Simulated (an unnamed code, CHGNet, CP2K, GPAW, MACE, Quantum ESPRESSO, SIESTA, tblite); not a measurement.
# GPAW runs on twisted 2H-MoSe2/1T-TaS2 bilayer, 21.79° (42 atoms)

Aim: run twisted 2H-MoSe2/1T-TaS2 bilayer, 21.79° (42 atoms) in GPAW and see how near its forces come to a plane-wave reference.

Main program and level: GPAW 26.7.0; the method is named at each step.

## 1. Set-up

The cell holds 42 atoms: 7 Mo, 14 Se, 7 Ta and 14 S. Its edges and angles: a = 8.797 Å, b = 8.797 Å, c = 21.570 Å, α = 90.0°, β = 90.0°, γ = 120.0°. 2H-MoSe2 (a = 3.29 Å) under 1T-TaS2 (a = 3.36 Å), bilayer, commensurate cell of 7 unit cells a layer, twist 21.79 deg, both strained to the mean lattice constant; facing planes 3.17 Å apart; 12 Å of vacuum; layers as built, displaced by a Gaussian of 0.01 Å. Then every atom was moved at random, 0.03 Å r.m.s. a Cartesian component. Regions: layer 1, 21 atoms (7 Mo and 14 Se); layer 2, 21 atoms (7 Ta and 14 S). Vacuum lies along c.

The yardstick, on the same geometry:

- method: Kohn-Sham DFT, PBE, SSSP efficiency 1.3.0 pseudopotentials, plane waves (Quantum ESPRESSO 7.5); sssp-pbe-1.3.0-efficiency, cutoffs 45/360 Ry, Γ point
- r.m.s. force component: 0.4471 eV/Å
- longest force: 1.447 eV/Å
- time: 3.4 min on 4 MPI ranks of Arm Neoverse V2, shared host
- CPU time: 14 min

## 2. PBE, LCAO dzp, h 0.2 Å

Method: Kohn-Sham DFT, PBE, PAW, atomic orbitals (dzp).

The input, run.py:

```python
import numpy as np
from ase.io import read
from gpaw import GPAW, FermiDirac

atoms = read("structure.xyz")
atoms.calc = GPAW(
    mode="lcao",
    basis="dzp",
    h=0.2,
    xc="PBE",
    kpts={"size": (1, 1, 1), "gamma": True},
    occupations=FermiDirac(0.05),
    maxiter=200,
    symmetry={"point_group": False},
    txt="gpaw.txt",
)
energy = atoms.get_potential_energy(force_consistent=True)
forces = atoms.get_forces()
print(f"energy {energy:.6f} eV")
print("forces (eV/A)")
for i, (a, f) in enumerate(zip(atoms, forces)):
    print(f"{i:4d} {a.symbol:2s} {f[0]:10.5f} {f[1]:10.5f} {f[2]:10.5f}")
print(f"Fermi level {atoms.calc.get_fermi_level():.4f} eV")
for k in range(len(atoms.calc.get_ibz_k_points())):
    for s in range(atoms.calc.get_number_of_spins()):
        e = atoms.calc.get_eigenvalues(kpt=k, spin=s)
        n = np.searchsorted(e, atoms.calc.get_fermi_level())
        print(f"k {k} spin {s} levels about the Fermi level:", np.round(e[max(n - 6, 0):n], 4).tolist(), "|", np.round(e[n:n + 6], 4).tolist())
```

The input, structure.xyz:

```xyz
42
Lattice="8.79710 0.00000 0.00000 -4.39855 7.61851 0.00000 0.00000 0.00000 21.57000" Properties=species:S:1:pos:R:3 pbc="T T T"
Mo 0.63449 1.78144 7.67590
Se 1.88451 0.43288 9.32061
Se 1.94200 0.40523 6.00509
Mo 0.02973 5.03233 7.69747
Se 1.25878 3.68142 9.32989
Se 1.24083 3.63631 6.02709
Mo 3.77602 0.73541 7.70071
Se 0.64175 6.87052 9.36246
Se 0.62886 6.88355 6.04672
Mo 3.20887 4.00558 7.66080
Se 4.44654 2.51723 9.34110
Se 4.42965 2.53445 6.01350
Mo 2.47528 7.28947 7.69510
Se 3.73556 5.87380 9.42264
Se 3.76903 5.87143 5.99797
Mo 6.25447 2.95492 7.69337
Se 7.52513 1.45163 9.32665
Se 7.47278 1.43670 6.03054
Mo -3.10912 6.19621 7.65713
Se -1.85979 4.72165 9.32277
Se -1.88086 4.70390 6.03982
Ta -1.91847 5.41082 14.06062
S -0.62657 6.84592 15.58713
S 0.01399 5.05869 12.50866
Ta 4.38615 7.58484 14.02611
S 1.32801 1.43335 15.60137
S -2.53022 7.28391 12.51729
Ta 0.65349 3.25699 14.05221
S 1.92054 4.76286 15.56750
S 2.50986 2.91096 12.54921
Ta 1.25834 6.51596 14.05738
S 6.85857 0.37453 15.57634
S 3.12126 6.17137 12.53735
Ta 3.14312 1.08975 14.07744
S 4.39059 2.54344 15.56038
S 5.03854 0.69725 12.56517
Ta 3.74906 4.37790 14.09405
S 4.99354 5.83921 15.56383
S 5.63182 4.07773 12.47738
Ta 6.28817 2.19703 14.03409
S -1.27800 3.64630 15.55434
S -0.61496 1.82852 12.53519
```

Started as:

```console
$ OMP_NUM_THREADS=1 python run.py > output.txt
```

Numbers of over 12 decimals in the logs are rounded to 6 here.

The program printed:

```text
energy -272.516925 eV
forces (eV/A)
   0 Mo   -0.42313    1.15573   -0.40216
   1 Se    0.15098   -0.72904    0.69883
   2 Se   -0.28960   -0.29917   -0.50487
   3 Mo   -0.77620    1.19613   -0.55085
   4 Se    0.71402   -0.94982    0.45038
   5 Se    0.58236   -0.41798   -0.44083
   6 Mo    0.34139   -0.04900   -0.27890
   7 Se   -0.33414    0.04989    0.35038
   8 Se   -0.20723   -0.11228   -0.53864
   9 Mo   -0.85602    0.30230    0.59077
  10 Se   -0.55124    0.44808    0.66769
  11 Se   -0.24587    0.05343   -0.50482
  12 Mo    0.61518   -0.79312    0.03352
  13 Se    0.61437   -0.40044   -0.95612
  14 Se    0.10956   -0.22525    0.06957
  15 Mo    0.73587   -1.10286   -0.19719
  16 Se    0.01699    0.38723    0.38712
  17 Se    0.46230    0.44751   -0.36616
  18 Mo   -0.49870    0.27559    0.70453
  19 Se   -0.25028    0.38394    0.75751
  20 Se    0.19513    0.35595   -0.80029
  21 Ta   -0.35858   -0.87823   -0.28814
  22 S     0.02174    0.38026    0.61002
  23 S    -0.44222    0.29832   -0.37862
[...]
34 S     0.12239   -0.02500    0.88956
  35 S    -0.13217    0.31122   -0.78276
  36 Ta   -0.13512    0.17940   -0.73837
  37 S     0.55593    0.15878    1.23107
  38 S     0.11027   -0.36258   -0.48000
  39 Ta    0.23155    0.28254   -0.39300
  40 S     0.05279   -0.16730    1.29916
  41 S    -0.01876    0.21024   -0.60761
Fermi level 2.6391 eV
k 0 spin 0 levels about the Fermi level: [1.9341, 1.9794, 1.9837, 2.5814, 2.5958, 2.626] | [2.6506, 2.6622, 2.6908, 2.6999, 2.7257, 3.1645]
```

gpaw.txt:

```text
Input parameters:
  mode=LCAO(),
  basis={'default': 'dzp'},
  h=0.2,
  kpts=MonkhorstPack(size=(1, 1, 1), gamma=True),
  maxiter=200,
  occupations=Occupations(name='fermi-dirac', width=0.05, fixmagmom=False),
  symmetry=Symmetry(point_group=False),
  xc=XC(name='PBE')
Unit cell  # Å
| periodic |         x |        y |         z |   lengths |     angles |
|----------|-----------|----------|-----------|-----------|------------|
|      yes |  8.797100 | 0.000000 |  0.000000 |  8.797100 |  90.000000 |
|      yes | -4.398550 | 7.618510 |  0.000000 |  8.797098 |  90.000000 |
|      yes |  0.000000 | 0.000000 | 21.570000 | 21.570000 | 120.000007 |
Number of symmetries: 1
Symmetry operations  # r_c * U_cc + t_c -> r_c
|   | kind |            matrix            |
|---|------|------------------------------|
| 0 |  E   |  1, 0, 0,  0, 1, 0,  0, 0, 1 |
BZ-sampling:
  Number of BZ points: 1
  Number of IBZ points: 1
  Monkhorst-Pack size: [1, 1, 1]
  Monkhorst-Pack shift: [0, 0, 0]
[... lines left out ...]
  Fermi-Dirac:
[... lines left out ...]
xc functional:
  name: PBE with 2 nearest neighbor stencil
interpolation: tri-quintic # 5. degree polynomial
convergence criteria:
- Maximum [total energy] change in last 3 cyles: 0.0005 eV / valence electron
- Maximum integral of absolute [dens]ity change: 0.0001 electrons / valence electron
- Maximum integral of absolute [eigenst]ate change: 4e-08 eV^2 / valence electron
maximum number of iterations: 200
SCF iterations
|iter     |      energy | eigst |  dens |
|---------|-------------|-------|-------|
|iter:   1| -279.971359 |      c|       |
|iter:   2| -277.712856 |      c| -1.17 |
|iter:   3| -273.397744 |      c| -1.22 |
|iter:   4| -275.485373 |      c| -1.49 |
|iter:   5| -272.752382 |      c| -1.55 |
|iter:   6| -272.375401 |      c| -1.81 |
|iter:   7| -272.340297 |      c| -2.00 |
|iter:   8| -272.384585c|      c| -2.15 |
|iter:   9| -272.314576c|      c| -2.20 |
|iter:  10| -272.282192c|      c| -2.48 |
[...]
|iter:  14| -272.280414c|      c| -3.35 |
|iter:  15| -272.280171c|      c| -3.42 |
|iter:  16| -272.280271c|      c| -4.10c|
Converged in 16 steps
Energy contributions relative to reference atoms: (reference = -4817601.726621)
Energy contributions:
  Kinetic:         394.109249
  Coulomb:        -421.475770
  Zero:              3.138167
  External:          0.000000
  Xc:             -247.815264
  Entropy:          -0.473309
  Spinorbit:         0.000000
  ----------------------------
  Free energy:    -272.516925
  Extrapolated:   -272.280271
dipole moment: (28.705935, 20.922885, -0.183459)  # |e|*Ang
Fermi level: 2.639
Eigenvalues  # (at kpt = [0.000, 0.000, 0.000])
| band index |      eig [eV] | occ [0-2] |
|------------|---------------|-----------|
|          0 |       -66.158 |     2.000 |
|        ... |               |           |
|        170 |         1.531 |     2.000 |
|        171 |         1.581 |     2.000 |
[...]
|        185 |         3.738 |     0.000 |
|        ... |               |           |
|        218 |         5.912 |     0.000 |
Gap: 0.025 eV
Transition (v -> c):
  (s=0, k=0, n=177, [0.00, 0.00, 0.00]) -> (s=0, k=0, n=178, [0.00, 0.00, 0.00])
No difference between direct/indirect transitions
```

Hardware: 1 thread of Arm Neoverse V2, shared host.

Banners, paths, timers and routine set-up lines are dropped from the logs unmarked, and long logs keep their key lines alone; longer cuts are marked.

Numbers from this run, and their distance from the reference:

```
r.m.s. force component                  : 0.5216 eV/Å
r.m.s. difference of force components   : 136.8 meV/Å
longest difference of force vectors     : 366.1 meV/Å
force difference over r.m.s. force      : 30.61 %
slope of forces against the reference's : 1.134
correlation of force components         : 0.9718
```

This run lies far from the reference in forces at the same functional.

Length of the force difference by element (eV/Å):

```csv
element,atoms,mean,most
Mo,7,0.074,0.095
S,14,0.26,0.32
Se,14,0.31,0.37
Ta,7,0.065,0.097
```

Local excerpt of 13 atoms (numbers count through the whole input) about Mo16, picked at random; x, y, z are measured from there.

```csv
atom,x,y,z,distance (Å),bonds,Fx,Fy,Fz (eV/Å)
Mo16,0.00,0.00,0.00,0.00,6,0.74,-1.10,-0.20
Se11,-1.81,-0.44,1.65,2.48,3,-0.55,0.45,0.67
Se21,0.66,1.75,-1.65,2.50,3,0.20,0.36,-0.80
Se20,0.68,1.77,1.63,2.50,3,-0.25,0.38,0.76
Se12,-1.82,-0.42,-1.68,2.52,3,-0.25,0.05,-0.50
Se17,1.27,-1.50,1.63,2.56,3,0.02,0.39,0.39
Se18,1.22,-1.52,-1.66,2.56,3,0.46,0.45,-0.37
Mo10,-3.05,1.05,-0.03,3.22,6,-0.86,0.30,0.59
Mo19,-0.57,3.24,-0.04,3.29,6,-0.50,0.28,0.70
Mo4,2.57,2.08,0.00,3.31,6,-0.78,1.20,-0.55
Mo7,-2.48,-2.22,0.01,3.33,6,0.34,-0.05,-0.28
Mo13,0.62,-3.28,0.00,3.34,6,0.62,-0.79,0.03
Mo1,3.18,-1.17,-0.02,3.39,6,-0.42,1.16,-0.40
```

Atoms are counted from 1 here, from 0 in the log.

Forces lie 31 % from the reference's.

## 3. PBE, plane waves 450 eV

Method: Kohn-Sham DFT, PBE, PAW, plane waves.

run.py, as its differences from that of step 2:

```diff
@@ -2,3 +2,4 @@
 from ase.io import read
-from gpaw import GPAW, FermiDirac
+from gpaw import GPAW, FermiDirac, PW
+from ase.parallel import parprint as print
 
@@ -6,5 +7,3 @@
 atoms.calc = GPAW(
-    mode="lcao",
-    basis="dzp",
-    h=0.2,
+    mode=PW(450),
     xc="PBE",
@@ -14,2 +13,3 @@
     symmetry={"point_group": False},
+    nbands=295,
     txt="gpaw.txt",
```

structure.xyz is that of step 2.

Started as:

```console
$ OMP_NUM_THREADS=1 mpirun -np 2 gpaw python run.py > output.txt
```

The program printed:

```text
energy -286.490807 eV
forces (eV/A)
   0 Mo   -0.36935    1.08889   -0.36364
   1 Se    0.11473   -0.68121    0.34599
   2 Se   -0.28490   -0.29399   -0.17279
   3 Mo   -0.75978    1.12211   -0.50457
   4 Se    0.68055   -0.88909    0.12704
   5 Se    0.59127   -0.37710   -0.14844
   6 Mo    0.31369   -0.03424   -0.27148
   7 Se   -0.32893    0.06898    0.01970
   8 Se   -0.19405   -0.09681   -0.24215
   9 Mo   -0.79851    0.26819    0.56391
  10 Se   -0.53786    0.45524    0.33459
  11 Se   -0.24809    0.08569   -0.20013
  12 Mo    0.57786   -0.73183    0.03935
  13 Se    0.58070   -0.39999   -1.21096
  14 Se    0.07563   -0.20444    0.31006
  15 Mo    0.67302   -1.04658   -0.18572
  16 Se    0.02200    0.34004    0.09813
  17 Se    0.40955    0.40681   -0.10623
  18 Mo   -0.43215    0.27536    0.67085
  19 Se   -0.23612    0.33272    0.39632
  20 Se    0.17497    0.31843   -0.49459
  21 Ta   -0.40730   -0.84360   -0.28097
  22 S     0.04503    0.37861    0.45486
  23 S    -0.38278    0.27833   -0.18107
[...]
34 S     0.11334   -0.03538    0.69191
  35 S    -0.13670    0.31337   -0.53651
  36 Ta   -0.17097    0.22501   -0.75425
  37 S     0.53373    0.15543    0.95928
  38 S     0.10955   -0.37582   -0.27671
  39 Ta    0.24125    0.30957   -0.35987
  40 S     0.05032   -0.17086    1.05479
  41 S    -0.02277    0.19318   -0.38916
Fermi level 2.6115 eV
k 0 spin 0 levels about the Fermi level: [1.8863, 1.8957, 1.9087, 2.5458, 2.5647, 2.5952] | [2.6184, 2.6362, 2.6586, 2.6883, 2.7151, 3.1056]
```

gpaw.txt:

```text
Input parameters:
  mode=PW(ecut=450.000000),
  kpts=MonkhorstPack(size=(1, 1, 1), gamma=True),
  maxiter=200,
  nbands=295,
  occupations=Occupations(name='fermi-dirac', width=0.05, fixmagmom=False),
  symmetry=Symmetry(point_group=False),
  xc=XC(name='PBE')
Diagonalizing LCAO Hamiltonian
Converting LCAO to pw mode
Unit cell  # Å
[... lines left out ...]
  Converge bands: occupied
[... lines left out ...]
  Fermi-Dirac:
[... lines left out ...]
convergence criteria:
- Maximum [total energy] change in last 3 cyles: 0.0005 eV / valence electron
[... lines left out ...]
Converged in 19 steps
[... lines left out ...]
  Kinetic:         221.995719
  Coulomb:        -261.602869
  Zero:             -3.483913
  External:          0.000000
  Xc:             -242.944063
  Entropy:          -0.455682
  Spinorbit:         0.000000
  ----------------------------
  Free energy:    -286.490807
  Extrapolated:   -286.262966
dipole moment: (28.651641, 20.987680, -0.197772)  # |e|*Ang
Fermi level: 2.611
Eigenvalues  # (at kpt = [0.000, 0.000, 0.000])
| band index |      eig [eV] | occ [0-2] |
|------------|---------------|-----------|
|          0 |       -66.175 |     2.000 |
|        ... |               |           |
|        170 |         1.513 |     2.000 |
|        171 |         1.562 |     2.000 |
[...]
|        185 |         3.693 |     0.000 |
|        ... |               |           |
|        294 |        11.785 |     0.000 |
Gap: 0.023 eV
Transition (v -> c):
  (s=0, k=0, n=177, [0.00, 0.00, 0.00]) -> (s=0, k=0, n=178, [0.00, 0.00, 0.00])
No difference between direct/indirect transitions
```

The job ended (2 MPI ranks).

Compared with the plane-wave run:

| Property | Result |
| --- | --- |
| r.m.s. force component | 0.4526 eV/Å |
| r.m.s. difference of force components | 12.79 meV/Å |
| longest difference of force vectors | 43.17 meV/Å |
| force difference over r.m.s. force | 2.86 % |
| slope of forces against the reference's | 1.012 |
| correlation of force components | 0.9997 |

Against the first run (31 %), the force difference from the reference is 2.9 %.

The difference per atom is largest on S (0.037 eV/Å on average, against 0.012 on Ta).

## 4. PBE, LCAO szp(dzp), h 0.2 Å

Method: Kohn-Sham DFT, PBE, PAW, atomic orbitals (szp(dzp)).

run.py, as its differences from that of step 3:

```diff
@@ -2,4 +2,3 @@
 from ase.io import read
-from gpaw import GPAW, FermiDirac, PW
-from ase.parallel import parprint as print
+from gpaw import GPAW, FermiDirac
 
@@ -7,3 +6,5 @@
 atoms.calc = GPAW(
-    mode=PW(450),
+    mode="lcao",
+    basis="szp(dzp)",
+    h=0.2,
     xc="PBE",
@@ -13,3 +14,2 @@
     symmetry={"point_group": False},
-    nbands=295,
     txt="gpaw.txt",
```

structure.xyz is that of step 3.

Started as:

```console
$ OMP_NUM_THREADS=1 python run.py > output.txt
```

The program printed:

```text
energy -265.754610 eV
forces (eV/A)
   0 Mo   -0.44336    1.19463   -0.39258
   1 Se    0.15554   -0.76639    0.94779
   2 Se   -0.29675   -0.30532   -0.70302
   3 Mo   -0.79824    1.24437   -0.53608
   4 Se    0.75358   -1.00356    0.66163
   5 Se    0.60182   -0.43911   -0.62126
[...]
39 Ta    0.21545    0.35357   -0.42971
  40 S     0.05995   -0.22103    1.32054
  41 S    -0.02669    0.16448   -0.66414
Fermi level 2.6164 eV
k 0 spin 0 levels about the Fermi level: [1.9234, 1.9304, 1.9464, 2.5699, 2.5749, 2.6004] | [2.6224, 2.6378, 2.6682, 2.6826, 2.6957, 3.2095]
```

gpaw.txt:

```text
Input parameters:
  mode=LCAO(),
  basis={'default': 'szp(dzp)'},
  h=0.2,
  kpts=MonkhorstPack(size=(1, 1, 1), gamma=True),
  maxiter=200,
  occupations=Occupations(name='fermi-dirac', width=0.05, fixmagmom=False),
[... lines left out ...]
  Fermi-Dirac:
[... lines left out ...]
convergence criteria:
- Maximum [total energy] change in last 3 cyles: 0.0005 eV / valence electron
[... lines left out ...]
Converged in 17 steps
[... lines left out ...]
  Free energy:    -265.754610
[... lines left out ...]
Fermi level: 2.616
[... lines left out ...]
|        ... |               |           |
|        218 |         5.928 |     0.000 |
Gap: 0.022 eV
Transition (v -> c):
  (s=0, k=0, n=177, [0.00, 0.00, 0.00]) -> (s=0, k=0, n=178, [0.00, 0.00, 0.00])
No difference between direct/indirect transitions
```

The job ended (1 thread).

Numbers from this run, and their distance from the reference:

- r.m.s. force component: 0.5595 eV/Å
- r.m.s. difference of force components: 200.6 meV/Å
- longest difference of force vectors: 613.2 meV/Å
- force difference over r.m.s. force: 44.87 %
- slope of forces against the reference's: 1.182
- correlation of force components: 0.9448

This is a coarse setting, run to see what it loses.

Against the first run (31 %), the force difference from the reference is 45 %, with 476 basis functions against 770: the smaller basis costs accuracy.

## 5. PBE, LCAO dzp, h 0.2 Å, other mixer settings

Method: Kohn-Sham DFT, PBE, PAW, atomic orbitals (dzp).

run.py, as its differences from that of step 4:

```diff
@@ -2,3 +2,3 @@
 from ase.io import read
-from gpaw import GPAW, FermiDirac
+from gpaw import GPAW, FermiDirac, Mixer
 
@@ -7,3 +7,3 @@
     mode="lcao",
-    basis="szp(dzp)",
+    basis="dzp",
     h=0.2,
@@ -12,2 +12,3 @@
     occupations=FermiDirac(0.05),
+    mixer=Mixer(0.03, 7, 100),
     maxiter=200,
```

structure.xyz is that of step 4.

The program printed:

```text
energy -272.516917 eV
forces (eV/A)
   0 Mo   -0.42337    1.15577   -0.40256
   1 Se    0.14957   -0.72796    0.70609
   2 Se   -0.28874   -0.29771   -0.50791
   3 Mo   -0.77567    1.19650   -0.55104
   4 Se    0.71321   -0.94838    0.45723
   5 Se    0.58127   -0.41818   -0.44340
[...]
39 Ta    0.23001    0.28445   -0.39623
  40 S     0.05164   -0.16893    1.29539
  41 S    -0.01795    0.20888   -0.61558
Fermi level 2.6390 eV
k 0 spin 0 levels about the Fermi level: [1.9347, 1.9792, 1.9835, 2.5814, 2.5957, 2.6256] | [2.6505, 2.6622, 2.6906, 2.6999, 2.7254, 3.1646]
```

gpaw.txt:

```text
Input parameters:
  mode=LCAO(),
  basis={'default': 'dzp'},
  h=0.2,
  kpts=MonkhorstPack(size=(1, 1, 1), gamma=True),
  maxiter=200,
[... lines left out ...]
  occupations=Occupations(name='fermi-dirac', width=0.05, fixmagmom=False),
[... lines left out ...]
  Fermi-Dirac:
[... lines left out ...]
convergence criteria:
- Maximum [total energy] change in last 3 cyles: 0.0005 eV / valence electron
[... lines left out ...]
Converged in 22 steps
[... lines left out ...]
  Free energy:    -272.516917
[... lines left out ...]
Fermi level: 2.639
[... lines left out ...]
|        ... |               |           |
|        218 |         5.912 |     0.000 |
Gap: 0.025 eV
Transition (v -> c):
  (s=0, k=0, n=177, [0.00, 0.00, 0.00]) -> (s=0, k=0, n=178, [0.00, 0.00, 0.00])
No difference between direct/indirect transitions
```

The job ended (1 thread).

Numbers from this run, and their distance from the reference:

```
r.m.s. force component                          : 0.5224 eV/Å
r.m.s. difference of force components           : 138.8 meV/Å
longest difference of force vectors             : 373.4 meV/Å
force difference over r.m.s. force              : 31.05 %
slope of forces against the reference's         : 1.135
correlation of force components                 : 0.9709
energy less the same-level run's                : 0.0002 meV/atom
r.m.s. force difference from the same-level run : 3.034 meV/Å
```

This run lies far from the reference in forces at the same functional.

Against the first run (31 %), the force difference from the reference is 31 %: another solver or mixer reaches the same state.

[end of part 1 of 2]

[Also dropped from logs without a mark: logging warnings of Python, and SIESTA's first energy breakdown and zero terms.]

[Logs are printed without paths, hosts, clocks, repeated set-up lines and the standing remarks that a program may print on its own settings, such as how far it seeks lower states.]

[Hosts, paths, dates, database ids (printed as entryN), source tags and the programs' standing remarks are cut or masked in the printed files.]
